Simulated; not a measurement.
## Simulated STM of Zr2CCl2 MXene, 3 layers, AB

Wanted: filled- and empty-state images of Zr2CCl2 MXene, 3 layers, AB.

Calculated with an electronic-structure code; plane-wave DFT, PBE-D3(BJ), built-in PAW, in the first sound run; inputs show where later runs differ.

### 1. The structure

The cell holds 15 atoms: 6 Cl, 6 Zr and 3 C. Cell: a = 3.289 Å, b = 3.289 Å, c = 80.199 Å, α = 90.0°, β = 90.0°, γ = 120.0°. Vacuum lies along c.

### 2. Relaxing the slab

The starting cell is a guess, so the in-plane lattice and the atoms are relaxed first, with the slab cut off from its images along the normal.

File input.yaml:

```yaml
crystal:
  lattice:
    - [3.289, 0.0, 0.0]
    - [-1.6445, 2.848357553, 0.0]
    - [0.0, 0.0, 80.198515544]
  atoms:
    - { symbol: Cl, position: [0.3333333333, 0.6666666667, 0.3466398326] }
    - { symbol: Zr, position: [0.6666666667, 0.3333333333, 0.3686934513] }
    - { symbol: C, position: [0.0, 0.0, 0.3848751944] }
    - { symbol: Zr, position: [0.3333333333, 0.6666666667, 0.4010569374] }
    - { symbol: Cl, position: [0.6666666667, 0.3333333333, 0.4231105562] }
    - { symbol: Cl, position: [0.6666666667, 0.3333333333, 0.4617646382] }
    - { symbol: Zr, position: [0.0, 0.0, 0.4838182569] }
    - { symbol: C, position: [0.3333333333, 0.6666666667, 0.5] }
    - { symbol: Zr, position: [0.6666666667, 0.3333333333, 0.5161817431] }
    - { symbol: Cl, position: [0.0, 0.0, 0.5382353618] }
    - { symbol: Cl, position: [0.3333333333, 0.6666666667, 0.5768894438] }
    - { symbol: Zr, position: [0.6666666667, 0.3333333333, 0.5989430626] }
    - { symbol: C, position: [0.0, 0.0, 0.6151248056] }
    - { symbol: Zr, position: [0.3333333333, 0.6666666667, 0.6313065487] }
    - { symbol: Cl, position: [0.6666666667, 0.3333333333, 0.6533601674] }
  periodic: [true, true, false]
kpoints:
  mp_grid: { grid: [10, 10, 1] }
hamiltonian:
  xc: pbe
  dispersion: d3bj
scf:
  occupations: { method: fermi_dirac, width: 0.05 }
  convergence: { dr2_threshold: 1.0e-09 }
relax:
  f_tol: 0.015
  max_steps: 90
  cell: {}
output:
  write_potential: true
  write_density: true
  volumetric_format: npy
```

Launch:

```
dft run input.yaml --threads 8 --pin off --max-ram 12288MiB --backend cpu --events-out ev --progress --plain --runs-dir out
```

Numbers of over 12 decimals in the logs are rounded to 6 here.

The program printed:

```text
Warning: relax.cell: scf.convergence.dr2_threshold = 1e-9 eV is looser than the 1.2530728715e-10 eV advised for a relaxation that steers and ends on the stress (1e-10 eV for each atom of the cell: 15, times the square of relax.cell.stress_2d_tol = 0.05 N/m over 34.6 Å (the atoms' height at the walk's start and 5 Å past either face), 1.445e-2 GPa, over a crystal's default 0.05). What an SCF threshold leaves in a stress goes as its square root, and in the free energy as the threshold itself, and one threshold admits the most on a small cell: [figures from the program's tests cut] Set scf.convergence.dr2_threshold to 1.2530728715e-10 eV or tighter. [rest of the remark cut]
Engine: dft, aarch64-unknown-linux-gnu
Pseudopotentials: kind: paw
Pseudopotential: Cl, paw, valence charge 7, recommended cutoff 420 eV (normal), Cl.paw
Pseudopotential: Zr, paw, valence charge 12, recommended cutoff 420 eV (normal), Zr.paw
Pseudopotential: C, paw, valence charge 4, recommended cutoff 420 eV (normal), C.paw
Functional definition: PBE
  parameter kappa = 0.804
  parameter beta = 0.066725
  exchange = pbe_x(kappa = kappa, mu = beta*pi^2/3)
  correlation = pbe_c(beta = beta)
Crystal: 15 atoms, lattice volume = 751.320 Å³
Basis set: ecut = 420 eV, 14957 PW (Γ), exchange–correlation on 48×48×1080 points (8 copies of the dense FFT grid, shifted against one another)
Bands: 78, of which v1, the nominal top of the filled ones, is band 63 counted from 1 (62 counted from 0)
Symmetry: 6 space group operations
Space group: P3m1 (ITA 156), of the structure as read, at distance tolerance 9.1e-5 Å
k-points: 14 of 100 (time reversal used)
Non-local potential: Cl, projectors of the file, l = 0: 2, l = 1: 2, l = 2: 2
Non-local potential: Zr, projectors of the file, l = 0: 3, l = 1: 2, l = 2: 2, l = 3: 2
Non-local potential: C, projectors of the file, l = 0: 2, l = 1: 2, l = 2: 1
PAW form: soft (Blöchl's): semilocal exchange-correlation on the pseudo side does not see the compensation charge
PAW one-centre angular grid: Cl, 110 points (default); XC on 64 Gauss nodes
PAW one-centre angular grid: Zr, 590 points (default); XC on 64 Gauss nodes
PAW one-centre angular grid: C, 110 points (default); XC on 64 Gauss nodes
Initial density: superposition of atomic densities (neutral atoms: chi_scale 0, normalization atom), corrected by the library's trained network
Initial wavefunctions: pseudopotential atomic-orbital guess
Functional: x = pbe(κ = 0.804, μ = 0.219515), c = pbe(β = 0.066725)
SCF iter   1: F=—  HF=-32359.515287 eV  |F-HF|=—  |Δ(HF+E_count)|=         —  Δρ=2.98e-3  dr2=5.69e-1  ethr=1.77e-3  ⟨swp⟩=11.1  Hψ=6623  notcnv=0  defer=17
preconditioner: auto → LDOS  [metal: Δε(μ)=0.034 eV  Ē_g=9.133 eV  σ=0.050 eV  W_gap=0.17  n_scr=50 (ndim 8)  ℏωp=12.0 eV  f_vac=0.652  D(μ)=2.78/eV (n_scr^D=20)  β→1.0]
SCF iter   2: F=—  HF=-32359.585182 eV  |F-HF|=—  |Δ(HF+E_count)|=   6.99e-2  Δρ=5.75e-3  dr2=8.74e-1  ethr=4.52e-4  ⟨swp⟩=4.7  Hψ=2552  notcnv=0  defer=78
SCF iter   3: F=—  HF=-32359.448438 eV  |F-HF|=—  |Δ(HF+E_count)|=   1.37e-1  Δρ=1.95e-3  dr2=1.06e-1  ethr=4.52e-4  ⟨swp⟩=2.8  Hψ=1722  notcnv=0  defer=78
SCF iter   4: F=—  HF=-32359.437289 eV  |F-HF|=—  |Δ(HF+E_count)|=   1.11e-2  Δρ=6.25e-4  dr2=6.38e-3  ethr=8.39e-5  ⟨swp⟩=3.2  Hψ=2235  notcnv=0  defer=79
SCF iter   5: F=—  HF=-32359.436082 eV  |F-HF|=—  |Δ(HF+E_count)|=   1.21e-3  Δρ=1.82e-4  dr2=3.79e-4  ethr=5.06e-6  ⟨swp⟩=3.1  Hψ=2094  notcnv=0  defer=79
SCF iter   6: F=—  HF=-32359.436001 eV  |F-HF|=—  |Δ(HF+E_count)|=   8.06e-5  Δρ=5.17e-5  dr2=3.22e-5  ethr=3.01e-7  ⟨swp⟩=3.1  Hψ=2222  notcnv=0  defer=79
SCF iter   7: F=—  HF=-32359.435970 eV  |F-HF|=—  |Δ(HF+E_count)|=   3.16e-5  Δρ=2.31e-5  dr2=5.65e-6  ethr=2.55e-8  ⟨swp⟩=3.7  Hψ=2491  notcnv=0  defer=79
SCF iter   8: F=—  HF=-32359.435905 eV  |F-HF|=—  |Δ(HF+E_count)|=   6.48e-5  Δρ=8.93e-6  dr2=9.55e-7  ethr=4.49e-9  ⟨swp⟩=2.8  Hψ=1957  notcnv=0  defer=79
SCF iter   9: F=—  HF=-32359.435905 eV  |F-HF|=—  |Δ(HF+E_count)|=   1.23e-8  Δρ=2.31e-6  dr2=3.40e-8  ethr=7.58e-10  ⟨swp⟩=3.6  Hψ=2462  notcnv=0  defer=79
SCF iter  10: F=—  HF=-32359.435905 eV  |F-HF|=—  |Δ(HF+E_count)|=   7.15e-8  Δρ=9.31e-7  dr2=9.47e-9  ethr=2.70e-11  ⟨swp⟩=3.7  Hψ=2519  notcnv=0  defer=79
SCF iter  11: F=—  HF=-32359.435905 eV  |F-HF|=—  |Δ(HF+E_count)|=   9.31e-9  Δρ=4.16e-7  dr2=2.47e-9  ethr=7.52e-12  ⟨swp⟩=3.0  Hψ=2178  notcnv=0  defer=79
SCF iter  12: F=-32359.435905 eV  HF=-32359.435905 eV  |F-HF|=3.46e-10  |Δ(HF+E_count)|=   2.04e-9  Δρ=1.66e-7  dr2=3.32e-10  ethr=1.00e-12  ⟨swp⟩=12.0  Hψ=8625  notcnv=0
SCF 1 converged in 12 iterations: F = -32359.435905 eV  dr2 = 3.32e-10
  greatest PAW one-centre occupation: 0.996 electrons in one spin orbital (limit 2), on the Zr atom at site 8 (counted from 0), in its partial waves of l = 0
relax step   1: F+E_penalty+E_count = -32359.43590498 eV  Δ(F+E_penalty+E_count) = +0.000e0 eV  max|allowed force component| = 1.703e0 eV/Å  Δτ_max = 0.0000 Å  P = +19.760 N/m  Ω = 751.320 Å³  fix = [c, alpha, beta]  reactions: c +0.000 N/m  (12 SCF iters, accepted)
Crystal: 15 atoms, lattice volume = 810.359 Å³
Basis set: ecut = 420 eV, 15845 PW (Γ), exchange–correlation on 48×48×1080 points (8 copies of the dense FFT grid, shifted against one another)
Initial density: handed on by an earlier stage of this run
Initial wavefunctions: those handed on with the density
iter 1 solved again at ethr=4.69e-4 eV; its pass at ethr=3.10e-3 eV (dr2=5.91e-1 eV) is discarded
SCF iter   1: F=—  HF=-32359.893354 eV  |F-HF|=—  |Δ(HF+E_count)|=         —  Δρ=6.59e-3  dr2=5.98e-1  ethr=4.69e-4  ⟨swp⟩=3.9  Hψ=7271  notcnv=0
preconditioner: auto → LDOS  [metal: Δε(μ)=0.028 eV  Ē_g=9.004 eV  σ=0.050 eV  W_gap=0.14  n_scr=50 (ndim 8)  ℏωp=11.5 eV  f_vac=0.662  D(μ)=3.94/eV (n_scr^D=22)  β→1.0]
SCF iter   2: F=—  HF=-32359.956332 eV  |F-HF|=—  |Δ(HF+E_count)|=   6.30e-2  Δρ=4.81e-3  dr2=6.43e-1  ethr=4.69e-4  ⟨swp⟩=5.1  Hψ=2570  notcnv=0
SCF iter   3: F=—  HF=-32359.805112 eV  |F-HF|=—  |Δ(HF+E_count)|=   1.51e-1  Δρ=1.24e-3  dr2=2.41e-2  ethr=4.69e-4  ⟨swp⟩=3.1  Hψ=2381  notcnv=0  defer=53
SCF iter   4: F=—  HF=-32359.802769 eV  |F-HF|=—  |Δ(HF+E_count)|=   2.34e-3  Δρ=3.16e-4  dr2=1.08e-3  ethr=1.91e-5  ⟨swp⟩=3.2  Hψ=2032  notcnv=0  defer=53
SCF iter   5: F=—  HF=-32359.802977 eV  |F-HF|=—  |Δ(HF+E_count)|=   2.08e-4  Δρ=2.07e-4  dr2=5.14e-4  ethr=8.55e-7  ⟨swp⟩=3.1  Hψ=2274  notcnv=0  defer=53
SCF iter   6: F=—  HF=-32359.802946 eV  |F-HF|=—  |Δ(HF+E_count)|=   3.13e-5  Δρ=4.62e-5  dr2=2.18e-5  ethr=4.08e-7  ⟨swp⟩=2.6  Hψ=1730  notcnv=0  defer=53
[...]
relax step   7: F+E_penalty+E_count = -32360.23096153 eV  Δ(F+E_penalty+E_count) = -3.605e-5 eV  max|allowed force component| = 2.854e-3 eV/Å  Δτ_max = 0.0059 Å  P = -0.023 N/m  Ω = 805.895 Å³  energy of the carried Pulay correction = -8.091e-3 eV  fix = [c, alpha, beta]  reactions: c -0.000 N/m  (8 SCF iters, accepted)
[...]
relax step   8: F+E_penalty+E_count = -32360.24223420 eV  Δ(F+E_penalty+E_count) = -1.127e-2 eV  max|allowed force component| = 3.057e-3 eV/Å  Δτ_max = 0.0000 Å  P = +0.140 N/m  Ω = 805.895 Å³  fix = [c, alpha, beta]  reactions: c +0.000 N/m  stress off target by 1.40e-1 N/m on what of the cell is left free  SCF on the basis re-selected at this cell (its energy is not comparable with the rows above)  (6 SCF iters)
[...]
relax step   9: F+E_penalty+E_count = -32360.24220649 eV  Δ(F+E_penalty+E_count) = +2.771e-5 eV  max|allowed force component| = 2.034e-3 eV/Å  Δτ_max = 0.0024 Å  P = +0.006 N/m  Ω = 806.256 Å³  energy of the carried Pulay correction = -4.948e-5 eV  fix = [c, alpha, beta]  reactions: c +0.000 N/m  (7 SCF iters, accepted)
iter 1 solved again at ethr=1.06e-7 eV; its pass at ethr=3.10e-3 eV (dr2=1.33e-4 eV) is discarded
SCF iter   1: F=—  HF=-32360.242337 eV  |F-HF|=—  |Δ(HF+E_count)|=         —  Δρ=2.34e-6  dr2=8.54e-9  ethr=1.06e-7  ⟨swp⟩=7.3  Hψ=12324  notcnv=0
eigensolver tolerance schedule: the retry pair's looser diagonalisation over-reported the residual by 15573.82 of it (diagonalisation noise at 1.13 of the residual, at the tolerance the schedule requests for it); recorded, not acted on — ethr = c·dr2/N_el stays at c = 1.0e-1
SCF iter   2: F=—  HF=-32360.242261 eV  |F-HF|=—  |Δ(HF+E_count)|=   7.68e-5  Δρ=1.18e-6  dr2=1.38e-8  ethr=6.78e-12  ⟨swp⟩=6.4  Hψ=4924  notcnv=0
SCF iter   3: F=—  HF=-32360.242261 eV  |F-HF|=—  |Δ(HF+E_count)|=   8.03e-9  Δρ=5.56e-7  dr2=1.96e-9  ethr=6.78e-12  ⟨swp⟩=2.6  Hψ=1699  notcnv=0
SCF iter   4: F=—  HF=-32360.242260 eV  |F-HF|=—  |Δ(HF+E_count)|=   6.11e-7  Δρ=3.92e-7  dr2=1.03e-9  ethr=1.00e-12  ⟨swp⟩=19.2  Hψ=9818  notcnv=0
SCF iter   5: F=-32360.242261 eV  HF=-32360.242260 eV  |F-HF|=4.78e-8  |Δ(HF+E_count)|=   5.67e-7  Δρ=9.66e-8  dr2=1.30e-10  ethr=1.00e-12  ⟨swp⟩=10.1  Hψ=7162  notcnv=0
SCF 10 converged in 5 iterations: F = -32360.242261 eV  dr2 = 1.30e-10
relax step  10: F+E_penalty+E_count = -32360.24226053 eV  Δ(F+E_penalty+E_count) = -5.405e-5 eV  max|allowed force component| = 2.032e-3 eV/Å  Δτ_max = 0.0000 Å  P = +0.006 N/m  Ω = 806.256 Å³  fix = [c, alpha, beta]  reactions: c +0.000 N/m  stress off target by 6.46e-3 N/m on what of the cell is left free  SCF on the basis re-selected at this cell (its energy is not comparable with the rows above)  (5 SCF iters)
basis re-selected at this cell: Δ(F+E_penalty+E_count) = -5.405e-5 eV, ΔP = +0.000 N/m vs the last step (what re-selecting the basis moved, of the pressure what is left beyond the Pulay correction that the steps carried, after the strain that the cell walked since its last selection, with what the two solves' SCF thresholds leave and, on support functions, any second-order correction that the steps lacked; it is no m [...]
WARN: The output density's exchange-correlation potential varies sharply where the density is thin. Do not read a vacuum level from v_tot or v_xc, or from such a field of the output density. On a cell that repeats whose density bears no net charge and no dipole along the vacuum's axis use v_es (v_loc + v_h of the components); under efield.dipole_correction with no amplitude use v_es + v_field, which holds any externa [...]
SCF converged after 5 iterations
Free energy (F): -32360.242261 eV
Harris-Foulkes:  -32360.242260 eV  (|F-HF|=4.78e-8)
Internal energy: -32360.213777 eV  (E = F + TS)
E sigma→0 (E₀):  -32360.228019 eV
Entropy (-TS):   -0.028483 eV (-1.899 meV/atom)
Fermi energy:    -4.203338 eV
--- Per-component energies (eV) ---
  E_band       = -2639.697414
  E_kinetic    = 3248.568469
  E_local      = -1592146.577885  (includes V_loc(G=0)·N_el)
  E_nonlocal   = 723.116707
  E_hartree    = 794043.084436
  E_xc         = -1768.841760
  E_vxc        = -2072.709107  (∫ρ·V_xc dr)
  E_paw        = -21973.886677  (= ΣΔE_a)
  E_vpaw       = -478.266113  (= ΣTr[D̂ρ^β])
  E_aug_tail   = 0.000710  (compensation charges beyond the density's cutoff)
  E_ewald      = 785519.087317
  E_disp       = -4.765095  (pairwise vdW)
  E_smearing   = -0.028483  (= −TS)
  E_closure    = 0.000000  (closes the sum)
  Σ components = -32360.242261   (vs F -32360.242261, Δ=0.00e0)
--- Forces (eV/Å), atoms counted from 1 ---
  atom   1  Cl    -0.00000000     0.00000000    -0.00045193
  atom   2  Zr     0.00000000     0.00000000    -0.00068542
  atom   3  C      0.00000000    -0.00000000     0.00203119
  atom   4  Zr     0.00000000     0.00000000    -0.00184642
  atom   5  Cl     0.00000000     0.00000000     0.00127707
  atom   6  Cl     0.00000000     0.00000000    -0.00147803
  atom   7  Zr     0.00000000     0.00000000     0.00072890
  atom   8  C      0.00000000     0.00000000    -0.00000666
  atom   9  Zr     0.00000000     0.00000000    -0.00087558
  atom  10  Cl     0.00000000     0.00000000     0.00146425
  atom  11  Cl     0.00000000     0.00000000    -0.00099316
  atom  12  Zr     0.00000000     0.00000000     0.00164419
  atom  13  C     -0.00000000     0.00000000    -0.00201774
  atom  14  Zr     0.00000000     0.00000000     0.00098733
  atom  15  Cl     0.00000000     0.00000000     0.00021706
  max |Σ_I F_I| component: 4.96e-6 eV/Å
--- 2D stress c σ (N/m, compression-positive) ---
        0.006458      -0.000000      -0.000000
       -0.000000       0.006458       0.000000
       -0.000000       0.000000       0.000000
  P = ½ c Tr σ = 0.0065 N/m
--- Band table (eV; the first three rows and the last of 14) ---
  k-point 0: bands = [... 59 lower, -6.9209, -4.2238, -4.2238, -4.2213, -4.2213, -4.2209, -4.2209, -3.8081, ... 11 higher]
  k-point 1: bands = [... 59 lower, -7.0208, -4.5135, -4.5112, -4.5092, -4.0097, -4.0081, -4.0068, -3.7148, ... 11 higher]
  k-point 2: bands = [... 59 lower, -7.1509, -5.1860, -5.1764, -5.1660, -3.4577, -3.4518, -3.4481, -3.4447, ... 11 higher]
  k-point 13: bands = [... 59 lower, -7.2523, -3.9236, -3.9007, -3.8848, -3.8135, -3.7706, -3.7364, -2.5200, ... 11 higher]
  the weakly bound empty levels are not read free of the cell's end (no_gap_told)
--- Relaxed structure (8 steps of the walk, 8 accepted, 2 SCFs on fresh bases) ---
  F+E_penalty+E_count = -32360.24226053 eV   max|allowed force component| = 2.032e-3 eV/Å   (the final SCF, on the basis selected at the relaxed cell)
  cell:  # Å, volume = 806.2564 Å³
    - [3.407125, 0, 0]
    - [-1.703563, 2.950657, 0]
    - [0, 0, 80.198515544]
  atoms:
    - { symbol: Cl, position: [0.333333, 0.666667, 0.347227] }
    - { symbol: Zr, position: [0.666667, 0.333333, 0.369504] }
    - { symbol: C, position: [-1.9534195046617652e-17, -1.85037170768182e-17, 0.384467] }
    - { symbol: Zr, position: [0.333333, 0.666667, 0.399441] }
    - { symbol: Cl, position: [0.666667, 0.333333, 0.421647] }
    - { symbol: Cl, position: [0.666667, 0.333333, 0.464663] }
    - { symbol: Zr, position: [-8.714340860099281e-18, -1.8503717076816718e-17, 0.486871] }
    - { symbol: C, position: [0.333333, 0.666667, 0.501832] }
    - { symbol: Zr, position: [0.666667, 0.333333, 0.516795] }
    - { symbol: Cl, position: [-1.59553888888622e-17, -1.8503717076816743e-17, 0.538972] }
    - { symbol: Cl, position: [0.333333, 0.666667, 0.576551] }
    - { symbol: Zr, position: [0.666667, 0.333333, 0.598727] }
    - { symbol: C, position: [-2.2707618730041373e-17, -1.850371707681525e-17, 0.613701] }
    - { symbol: Zr, position: [0.333333, 0.666667, 0.628661] }
    - { symbol: Cl, position: [0.666667, 0.333333, 0.650940] }
```

It took 4.5 min on 8 threads of Arm Neoverse N1, shared host; peak memory 2.8 GiB; 35 min of CPU time.

The steps of the relaxation:

| step | energy less that of the first step (eV) | largest force component (eV/Å) | volume (Å³) |
| --- | --- | --- | --- |
| 1 | 0.0000 | 1.7027 | 751.32 |
| 2 | -0.3669 | 2.2186 | 810.36 |
| 3 | -0.7885 | 0.1606 | 801.19 |
| 4 | -0.7946 | 0.0242 | 804.74 |
| 5 | -0.7949 | 0.0126 | 805.56 |
| 6 | -0.7950 | 0.0048 | 806.02 |
| 7 | -0.7951 | 0.0029 | 805.89 |
| 8* | -0.8063 | 0.0031 | 805.89 |
| 9 | -0.8063 | 0.0020 | 806.26 |
| 10* | -0.8064 | 0.0020 | 806.26 |

Relaxation steps marked * repeat the geometry before them on a plane-wave basis chosen anew for their cell, so energy and pressure can jump there.

The run keeps the 6 symmetry operations that it works with, so distortions that break them were not tested.

| cell as run | before | after | change |
| --- | --- | --- | --- |
| a (Å) | 3.289 | 3.407 | +3.6 % |
| b (Å) | 3.289 | 3.407 | +3.6 % |

The atoms that moved most (Å, along periodic axes as changes of fractional coordinates times the final cell, across vacuum about the mean position):

| atom | dx | dy | dz | length |
| --- | --- | --- | --- | --- |
| Zr7 | 0.000 | 0.000 | 0.245 | 0.245 |
| Cl6 | 0.000 | 0.000 | 0.232 | 0.232 |
| Zr14 | 0.000 | 0.000 | -0.212 | 0.212 |
| Cl15 | 0.000 | 0.000 | -0.194 | 0.194 |
| C8 | 0.000 | 0.000 | 0.147 | 0.147 |
| Zr4 | 0.000 | 0.000 | -0.130 | 0.130 |
| Cl5 | 0.000 | 0.000 | -0.117 | 0.117 |
| C13 | 0.000 | 0.000 | -0.114 | 0.114 |

This step gave:

```
energy at zero smearing : -32360.2280 eV
```

The lattice constant a goes from 3.289 to 3.407 Å.

(Part 1 of 4 ends here.)

[Logs are printed without paths, hosts, clocks, repeated set-up lines and the standing remarks that a program may print on its own settings, such as how far it seeks lower states.]

[Hosts, paths, dates, database ids (printed as entryN), source tags and the programs' standing remarks are cut or masked in the printed files.]
